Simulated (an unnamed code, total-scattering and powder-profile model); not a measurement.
## The PDF of CaCo₃

Space group P6_3/mmc (no. 194), a = 6.1781 Å, c = 3.9373 Å.

```
site  atom       x       y    z
  6h    Co  0.2512  0.1256  3/4
  2d    Ca     2/3     1/3  1/4
```

The structure is made up (other elements in a known structure type) and was relaxed with DFT (PBEsol) in that symmetry; it need not be stable.

G(r) = 4πr[ρ(r) − ρ₀] is calculated in real space: each pair gives a Gaussian of variance (Ui + Uj)(1 − δ₂/r² + Qbroad²r²) and weight bi bj/⟨b⟩², damped by exp(−(Qdamp r)²/2) and cut at Qmax. Settings: X-ray weights (bi = Z), Uiso Co 0.005, Ca 0.0064 Å², Qmax 25 Å⁻¹, Qdamp 0.04 Å⁻¹, Qbroad 0.02 Å⁻¹, δ₂ 2.5 Å², r up to 12.0 Å.

Predict G(r) up to 12 Å.

| maximum (Å) | G (Å⁻²) | heaviest pairs near it |
| --- | --- | --- |
| 2.36 | 8.6 | Co–Co 2.328 to 2.384 Å, 6 per Co on average |
| 3.02 | 2.9 | Co–Ca 2.969 to 3.120 Å, 4 per Co on average |
| 3.91 | 0.9 | Co–Co 3.851 to 3.937 Å, 4 per Co on average; Ca–Ca 3.937 Å, 2 per Ca on average |

Weights bi bj/⟨b⟩² an atom pair: Co–Co 1.14, Co–Ca 0.85, Ca–Ca 0.63.

Maxima of clear prominence from the shortest distance on, r in Å (G in Å⁻²): 2.36 (8.6), 3.02 (2.9), 3.91 (0.9), 4.56 (2.6), 4.90 (2.2), 5.44 (5.3), 6.19 (1.7), 6.66 (3.4), 7.32 (4.2), 7.69 (1.4), 8.74 (4.5), 9.51 (2.3), 10.01 (4.9), 10.72 (0.2), 11.03 (-0.6), 11.66 (4.9).

```tsv
r (Å)	G (Å⁻²)
0.90	-0.75
1.05	-0.73
1.20	-1.00
1.35	-1.01
1.50	-1.11
1.65	-1.39
1.80	-1.22
2.10	-1.64
2.25	2.53
2.40	7.78
2.55	-1.49
2.70	-1.80
2.85	-0.66
3.00	2.80
3.15	1.65
3.30	0.07
3.45	-1.55
3.60	-2.78
3.75	-1.47
3.90	0.92
4.05	-1.10
4.35	-2.70
4.50	1.93
4.65	1.33
4.80	1.35
4.95	1.93
5.10	-0.56
5.25	-2.03
5.40	4.75
5.55	1.31
5.70	-3.27
5.85	-3.46
6.00	-1.67
6.15	1.52
6.30	0.38
6.60	2.49
6.75	2.07
6.90	-0.03
7.05	-0.57
7.20	0.89
7.35	3.96
7.50	-0.26
7.65	1.20
7.80	0.07
7.95	-3.20
8.10	-4.58
8.25	-2.67
8.40	0.38
8.55	3.31
8.85	2.59
9.00	-3.45
9.15	-4.61
9.30	-0.63
9.45	1.97
9.60	1.23
9.75	-2.56
9.90	1.49
10.05	4.51
10.20	-0.15
10.35	-1.92
10.50	-4.20
10.65	-0.73
10.80	-0.61
11.10	-1.24
11.25	-1.32
11.40	3.98
11.55	3.97
11.70	4.46
11.85	-0.75
12.00	-0.81
```

Run time: 2.3 min on 4 threads of Intel Xeon Platinum 8488C (Sapphire Rapids), shared host (unnamed code, cell relaxation, PBEsol, spin-polarised, CaCo3, 8 atoms, k-mesh 6×6×6, cutoff 420 eV).

[Logs are printed without paths, hosts, clocks, repeated set-up lines and the standing remarks that a program may print on its own settings, such as how far it seeks lower states.]

[A formula made up here can match a known compound.]
